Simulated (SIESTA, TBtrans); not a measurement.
# Green-function transport: 7 layers of LiF(001) between Fe (100) leads (relaxed at zero bias, lead layers held), part 3 of 5

Aim: how much does the transmission of 7 layers of LiF(001) between Fe (100) leads (relaxed at zero bias, lead layers held) hang on the level of theory, and what does each level cost? The current runs along the third cell vector; the first and last atoms are layers of the leads.

SIESTA 5.4.2 and TBtrans 5.4.2; PBE, numerical atomic orbitals (DZP), PseudoDojo norm-conserving files converted to PSML; other levels are named step by step (the session's first sound run).

So far. Step 2 (Relaxation with the leads held): The path lists 14 of the run's 15 geometries; the energy of the last one is missing from the table. From the first geometry to the last the energy changes by -0.102 eV. Step 3 (Bulk run of the lead): SIESTA lists orbital radii in bohr. The longest on the lead's atoms, 6.58 bohr, is 3.48 Å, so two such orbitals overlap up to 6.96 Å; the nearest atoms of layers two apart are 10.23 Å apart.

### 4. The junction at zero bias, case PBE, DZP, periodic

This step: PBE, numerical atomic orbitals (DZP), PseudoDojo norm-conserving files converted to PSML; periodic run of the junction (SIESTA 5.4.2).

System of this step: 7 layers of LiF(001) between Fe (100) leads as built, then relaxed. The cell holds 31 atoms: 17 Fe, 7 F and 7 Li. Cell: a = 2.866 Å, b = 2.866 Å, c = 39.668 Å, α = 90.0°, β = 90.0°, γ = 90.0°. Regions: left electrode layer, 6 atoms (6 Fe); scattering region, 19 atoms (5 Fe, 7 F and 7 Li); right electrode layer, 6 atoms (6 Fe). The structure's axis is c.

The junction runs as a periodic cell, and its Hamiltonian is saved for the transmission.

Contents of DEV.fdf:

```
SystemLabel DEV
NumberOfAtoms 31
NumberOfSpecies 3
%block ChemicalSpeciesLabel
  1 26 Fe
  2 9 F
  3 3 Li
%endblock ChemicalSpeciesLabel
LatticeConstant 1.0 Ang
%block LatticeVectors
  2.866000 0.000000 0.000000
  0.000000 2.866000 0.000000
  0.000000 0.000000 39.668000
%endblock LatticeVectors
AtomicCoordinatesFormat Ang
%block AtomicCoordinatesAndAtomicSpecies
  0.000000 0.000000 0.716500 1
  1.433000 1.433000 2.149500 1
  0.000000 0.000000 3.582500 1
  1.433000 1.433000 5.015500 1
  0.000000 0.000000 6.448500 1
  1.433000 1.433000 7.881500 1
  -0.000000 0.000001 9.300675 1
  1.432999 1.433000 10.650423 1
  1.433000 1.433000 13.002633 2
  0.000000 0.000000 12.965609 3
  -0.000000 0.000000 15.044672 2
  1.433000 1.433000 15.052589 3
  1.433000 1.433000 17.082350 2
  -0.000000 0.000000 17.081045 3
  -0.000000 -0.000000 19.117255 2
  1.433000 1.433000 19.118015 3
  1.433000 1.433000 21.152049 2
  0.000000 0.000000 21.154793 3
  -0.000000 -0.000000 23.188887 2
  1.433000 1.433000 23.183430 3
  1.433000 1.433000 25.233609 2
  -0.000000 0.000000 25.269208 3
  1.433000 1.433000 27.598306 1
  -0.000011 0.000000 28.947228 1
  1.433000 1.433000 30.386235 1
  0.000000 0.000000 31.786500 1
  1.433000 1.433000 33.219500 1
  0.000000 0.000000 34.652500 1
  1.433000 1.433000 36.085500 1
  0.000000 0.000000 37.518500 1
  1.433000 1.433000 38.951500 1
%endblock AtomicCoordinatesAndAtomicSpecies
%block DM.InitSpin
  1 2.60
  2 2.60
  3 2.60
  4 2.60
  5 2.60
  6 2.60
  7 2.60
  8 2.60
  23 2.60
  24 2.60
  25 2.60
  26 2.60
  27 2.60
  28 2.60
  29 2.60
  30 2.60
  31 2.60
%endblock DM.InitSpin
XC.Functional GGA
XC.Authors PBE
PAO.BasisSize DZP
PAO.EnergyShift 0.01 Ry
PAO.SplitNorm 0.15
Mesh.Cutoff 300 Ry
ElectronicTemperature 300 K
Spin polarized
MaxSCFIterations 200
SCF.MustConverge true
SCF.DM.Tolerance 0.0001
SCF.H.Tolerance 0.001 eV
SCF.Mixer.Method Pulay
SCF.Mixer.Weight 0.05
SCF.Mixer.History 10
WriteMullikenPop 1
PAO.Polarization.NonPerturbative true
%block kgrid.MonkhorstPack
  10 0 0 0.0
  0 10 0 0.0
  0 0 2 0.0
%endblock kgrid.MonkhorstPack
%block TS.Elecs
  Left
  Right
%endblock TS.Elecs
%block TS.Elec.Left
  HS ELEC.TSHS
  DM-init bulk
  chemical-potential Left
  semi-inf-direction -A3
  electrode-position 1
  bulk true
  Eta 0.0001 eV
  Out-of-core false
  tbt.Out-of-core false
%endblock TS.Elec.Left
%block TS.Elec.Right
  HS ELEC.TSHS
  DM-init bulk
  chemical-potential Right
  semi-inf-direction +A3
  electrode-position end -1
  bulk true
  Eta 0.0001 eV
  Out-of-core false
  tbt.Out-of-core false
%endblock TS.Elec.Right
%block TS.ChemPots
  Left
  Right
%endblock TS.ChemPots
%block TS.ChemPot.Left
  mu V/2
  contour.eq
    begin
      C-Left
      T-Left
    end
%endblock TS.ChemPot.Left
%block TS.Contour.C-Left
  part circle
  from -110.0 eV + V/2 to -10 kT + V/2
  points 40
  method g-legendre
%endblock TS.Contour.C-Left
%block TS.Contour.T-Left
  part tail
  from prev to inf
  points 10
  method g-fermi
%endblock TS.Contour.T-Left
%block TS.ChemPot.Right
  mu -V/2
  contour.eq
    begin
      C-Right
      T-Right
    end
%endblock TS.ChemPot.Right
%block TS.Contour.C-Right
  part circle
  from -110.0 eV - V/2 to -10 kT - V/2
  points 40
  method g-legendre
%endblock TS.Contour.C-Right
%block TS.Contour.T-Right
  part tail
  from prev to inf
  points 10
  method g-fermi
%endblock TS.Contour.T-Right
TS.Elecs.Neglect.Principal true
TS.Contours.Eq.Pole 2.5 eV
%block TS.Contours.nEq
  neq
%endblock TS.Contours.nEq
%block TS.Contour.nEq.neq
  part line
  from -|V|/2 - 5 kT to |V|/2 + 5 kT
  delta 0.02 eV
  method mid-rule
%endblock TS.Contour.nEq.neq
Diag.ParallelOverK true
SaveElectrostaticPotential true
DM.UseSaveDM true
SolutionMethod diagon
TS.HS.Save true
```

Launch:

```console
$ OMP_NUM_THREADS=1 mpirun -n 4 siesta DEV.fdf > periodic.scf0.out
```

Output:

```text
[set-up: chosen lines alone; mixer, timer, moment and ruler lines and repeats of a warning are left out throughout]
                           *  WELCOME TO SIESTA  *
reinit: Reading from file DEV.fdf
reinit: System Label: DEV
Semicore shell(s) with  8 electrons included in the valence for Fe
Semicore shell(s) with  2 electrons included in the valence for Li
# WARNING: This information might be incomplete!
siesta: System type = bulk
initatomlists: Number of atoms, orbitals, and projectors:     31   456   453
redata: Spin configuration                          = collinear
redata: Mesh Cutoff                                 =   300.0000 Ry
redata: Max. number of SCF Iter                     =      200
Total number of electrons:   342.000000
siesta: k-grid: Number of k-points = 116
Attempting to read DM from file... Failed...
InitMesh: MESH = 30 x 30 x 432 = 388800
InitMesh: Mesh cutoff (required, used) =   300.000   302.825 Ry
[...]
iscf     Eharris(eV)        E_KS(eV)     FreeEng(eV)     dDmax    Ef(eV) dHmax(eV)
   scf:    1   -63335.356977   -63832.278569   -63832.326646  0.524598 -2.337294122.068837
   scf:    2   -27393.736154   -52291.238468   -52291.293154  0.912648 -4.982157**********
   scf:    3   -18706.574948   -55390.836732   -55390.904662  1.041194 -3.340125994.843325
   scf:    4   -63533.375950   -63159.747813   -63159.790928  0.742045 -3.932736320.998977
   scf:    5   -61895.259099   -63240.418155   -63240.462086  0.460757 -4.056208314.210166
   scf:    6   -64004.462017   -64021.244317   -64021.287765  0.536370 -4.626161 20.654630
   scf:    7   -64020.672830   -64025.866204   -64025.910032  0.086848 -4.762431 20.952541
   scf:    8   -64036.971561   -64034.770202   -64034.813486  0.069527 -4.885692  8.741782
   scf:    9   -64024.993578   -64038.485156   -64038.535883  0.107397 -5.481047 36.163464
   scf:   10   -64053.139845   -64048.839835   -64048.884590  0.070775 -5.566754  9.701618
   scf:   11   -64049.980754   -64050.833472   -64050.871177  0.049113 -5.689676  6.781586
   scf:   12   -64043.909010   -64048.144671   -64048.177544  0.032809 -5.667759 18.405177
   scf:   13   -64038.087614   -64043.754989   -64043.783838  0.019337 -5.582970 29.192031
   scf:   14   -64047.155133   -64045.520034   -64045.549610  0.005828 -5.597820 25.380245
   scf:   15   -64049.050212   -64051.252090   -64051.293971  0.054462 -5.422759  6.022016
   scf:   16   -64051.522495   -64051.418880   -64051.460596  0.006640 -5.426734  4.486187
   scf:   17   -64051.582582   -64051.622481   -64051.661921  0.013800 -5.465726  0.765918
   scf:   18   -64051.644492   -64051.635076   -64051.674720  0.001379 -5.461380  0.433794
   scf:   19   -64051.700471   -64051.668681   -64051.708453  0.006319 -5.448231  0.493176
   scf:   20   -64051.706181   -64051.690868   -64051.730091  0.005228 -5.438645  0.478021
   scf:   21   -64051.709237   -64051.700448   -64051.739291  0.002825 -5.435903  0.536707
   scf:   22   -64051.709515   -64051.705248   -64051.744035  0.001083 -5.433690  0.327422
   scf:   23   -64051.724725   -64051.715344   -64051.753733  0.003397 -5.430885  0.108809
   scf:   24   -64051.737264   -64051.725979   -64051.763313  0.005402 -5.435211  0.136789
   scf:   25   -64051.732325   -64051.729047   -64051.765899  0.002666 -5.434528  0.076228
   scf:   26   -64051.730235   -64051.729643   -64051.766355  0.000608 -5.434264  0.065118
   scf:   27   -64051.729980   -64051.729818   -64051.766491  0.000176 -5.433622  0.068809
   scf:   28   -64051.730982   -64051.730425   -64051.766916  0.000815 -5.433532  0.045891
   scf:   29   -64051.731326   -64051.730888   -64051.767228  0.000786 -5.432879  0.050794
   scf:   30   -64051.731032   -64051.730973   -64051.767292  0.000386 -5.433689  0.031334
   scf:   31   -64051.731175   -64051.731076   -64051.767348  0.000193 -5.433696  0.038341
   scf:   32   -64051.731184   -64051.731133   -64051.767377  0.000240 -5.433342  0.027744
   scf:   33   -64051.731917   -64051.731527   -64051.767559  0.000822 -5.432102  0.051156
   scf:   34   -64051.731692   -64051.731622   -64051.767603  0.000351 -5.431459  0.022979
   scf:   35   -64051.731761   -64051.731694   -64051.767631  0.000150 -5.431757  0.018579
   scf:   36   -64051.731767   -64051.731731   -64051.767639  0.000123 -5.431685  0.011855
   scf:   37   -64051.731852   -64051.731791   -64051.767660  0.000136 -5.431712  0.010428
   scf:   38   -64051.731956   -64051.731873   -64051.767692  0.000222 -5.431458  0.012820
   scf:   39   -64051.732032   -64051.731951   -64051.767723  0.000264 -5.431575  0.011433
   scf:   40   -64051.732022   -64051.731986   -64051.767741  0.000190 -5.431527  0.007034
   scf:   41   -64051.731972   -64051.731979   -64051.767743  0.000071 -5.431589  0.005691
   scf:   42   -64051.731979   -64051.731979   -64051.767744  0.000015 -5.431583  0.004734
   scf:   43   -64051.732089   -64051.732033   -64051.767756  0.000183 -5.431458  0.005807
   scf:   44   -64051.732119   -64051.732075   -64051.767765  0.000174 -5.431462  0.003991
   scf:   45   -64051.732091   -64051.732083   -64051.767767  0.000080 -5.431536  0.003448
   scf:   46   -64051.732128   -64051.732105   -64051.767770  0.000081 -5.431505  0.002796
   scf:   47   -64051.732149   -64051.732127   -64051.767773  0.000095 -5.431508  0.002078
   scf:   48   -64051.732194   -64051.732160   -64051.767776  0.000177 -5.431484  0.001793
   scf:   49   -64051.732161   -64051.732160   -64051.767776  0.000040 -5.431443  0.002253
   scf:   50   -64051.732179   -64051.732169   -64051.767777  0.000062 -5.431401  0.001327
   scf:   51   -64051.732164   -64051.732167   -64051.767777  0.000013 -5.431396  0.001074
   scf:   52   -64051.732152   -64051.732159   -64051.767777  0.000025 -5.431394  0.000940
SCF Convergence by DM+H criterion
max |DM_out - DM_in|         :     0.0000248813
max |H_out - H_in|      (eV) :     0.0009404943
SCF cycle converged after 52 iterations
[...]
siesta: E_KS(eV) =           -64051.7322
[...]
Max    0.344426    constrained
[...]
siesta: Final energy (eV):
siesta:  Band Struct. =  -11759.916371
siesta:       Kinetic =   30779.795284
siesta:       Hartree =  150709.004662
siesta:         Edftu =       0.000000
siesta:       Eso     =       0.000000
siesta:    Ext. field =       0.000000
siesta:         Exch. =   -9097.429971
siesta:         Corr. =    -520.443862
siesta:     Bulk bias =       0.000000
siesta:   Exch.-corr. =   -9617.873832
siesta:  Ion-electron = -334085.192488
siesta:       Ion-ion =   98162.534215
siesta:       Ekinion =       0.000000
siesta: D3 dispersion =       0.000000
siesta:         Total =  -64051.732159
siesta:         Fermi =      -5.431394
siesta: Atomic forces (eV/Ang):
siesta:      1   -0.000000   -0.000000    0.004259
siesta:      2    0.000000    0.000000    0.010108
siesta:      3    0.000000   -0.000000   -0.056421
siesta:      4    0.000000    0.000000    0.021496
siesta:      5    0.000000   -0.000000   -0.155722
siesta:      6    0.000000    0.000006   -0.344426
siesta:      7   -0.000010   -0.000016    0.199452
siesta:      8    0.000015    0.000010   -0.066010
siesta:      9   -0.000000    0.000000    0.024608
siesta:     10   -0.000000    0.000000   -0.013971
siesta:     11   -0.000000    0.000000   -0.020431
siesta:     12   -0.000000   -0.000000   -0.007109
siesta:     13    0.000000   -0.000000   -0.005232
siesta:     14    0.000000   -0.000000    0.004912
siesta:     15    0.000000   -0.000000   -0.001189
siesta:     16   -0.000000   -0.000000   -0.000503
siesta:     17    0.000000   -0.000000    0.000968
siesta:     18    0.000000    0.000000   -0.009183
siesta:     19   -0.000000   -0.000000    0.032219
siesta:     20    0.000000   -0.000000    0.007991
siesta:     21   -0.000000   -0.000000    0.019450
siesta:     22    0.000000    0.000000    0.019519
siesta:     23   -0.000110    0.000000    0.128448
siesta:     24    0.000158   -0.000000   -0.104798
siesta:     25   -0.000037   -0.000000   -0.072981
siesta:     26   -0.000001    0.000000    0.311348
siesta:     27   -0.000005    0.000000    0.053677
siesta:     28    0.000000    0.000000    0.035080
siesta:     29   -0.000001   -0.000000   -0.016444
siesta:     30    0.000000    0.000000    0.043815
siesta:     31    0.000000   -0.000000   -0.034991
siesta: ----------------------------------------
siesta:    Tot    0.000010    0.000000    0.007939
[...]
WARNING: BASIS_ENTHALPY and BASIS_HARRIS_ENTHALPY files are deprecated. They will be removed in future releases.
[...]
Mulliken Atomic Populations:
Atom #   charge [q] valence [e]      Sz [e]  Species
     1    -0.001340   16.001340    2.320448  Fe
     2     0.000932   15.999068    2.325811  Fe
     3    -0.002207   16.002207    2.339641  Fe
     4     0.002126   15.997874    2.370134  Fe
     5    -0.000909   16.000909    2.400207  Fe
     6     0.019360   15.980640    2.501955  Fe
     7    -0.205036   16.205036    2.399228  Fe
     8     0.341426   15.658574    3.110720  Fe
     9    -0.331809    7.331809    0.021992  F
    10     0.158265    2.841735   -0.041601  Li
    11    -0.386490    7.386490    0.000380  F
    12     0.414619    2.585381    0.005037  Li
    13    -0.390621    7.390621    0.000003  F
    14     0.380299    2.619701    0.001076  Li
    15    -0.390548    7.390548    0.000003  F
    16     0.393017    2.606983   -0.000056  Li
    17    -0.390621    7.390621    0.000003  F
    18     0.380453    2.619547    0.001071  Li
    19    -0.386491    7.386491    0.000379  F
    20     0.414734    2.585266    0.004985  Li
    21    -0.332073    7.332073    0.021834  F
    22     0.159910    2.840090   -0.039411  Li
    23     0.342225   15.657775    3.110658  Fe
    24    -0.203356   16.203356    2.406457  Fe
    25     0.018334   15.981666    2.487572  Fe
    26    -0.008401   16.008401    2.358821  Fe
    27     0.004550   15.995450    2.368405  Fe
    28    -0.000477   16.000477    2.337918  Fe
    29    -0.000230   16.000230    2.329644  Fe
    30     0.000012   15.999988    2.322784  Fe
    31     0.000346   15.999654    2.313856  Fe
-------------------------------------------
 Total    -0.000000               41.779956
[...]
Job completed
Job completed
```

Run time: 18 min. Hardware: 4 MPI ranks of Arm Neoverse V2, shared host; peak memory 1.3 GiB.

Numbers from this step:

- free energy: -64051.7678 eV
- Fermi energy: -5.431 eV
- orbitals: 456

Mulliken moment by element, in μB:

| element | atoms | mean | spread (r.m.s.) | least | largest |
| --- | --- | --- | --- | --- | --- |
| Fe | 17 | 2.46 | 0.24 | 2.31 | 3.11 |
| F | 7 | 0.01 | 0.01 | 0.00 | 0.02 |
| Li | 7 | -0.01 | 0.02 | -0.04 | 0.01 |

The atoms farthest from the mean of their element:

| atom | x, y, z (Å) | Mulliken moment (μB) |
| --- | --- | --- |
| Fe8 | 1.43, 1.43, 10.65 | 3.11 |
| Fe23 | 1.43, 1.43, 27.60 | 3.11 |
| Fe31 | 1.43, 1.43, 38.95 | 2.31 |
| Fe1 | 0.00, 0.00, 0.72 | 2.32 |
| Fe30 | 0.00, 0.00, 37.52 | 2.32 |
| Fe2 | 1.43, 1.43, 2.15 | 2.33 |
| Fe29 | 1.43, 1.43, 36.09 | 2.33 |
| Fe28 | 0.00, 0.00, 34.65 | 2.34 |

This run is periodic; the leads' self-energies come in only at the next step.

(Continued in part 4 of 5.)

[Logs are printed without paths, hosts, clocks, repeated set-up lines and the standing remarks that a program may print on its own settings, such as how far it seeks lower states.]

[Hosts, paths, dates, database ids (printed as entryN), source tags and the programs' standing remarks are cut or masked in the printed files.]

[The hand estimate by Mott's formula is printed only where it lies within 25 % of the full integral.]
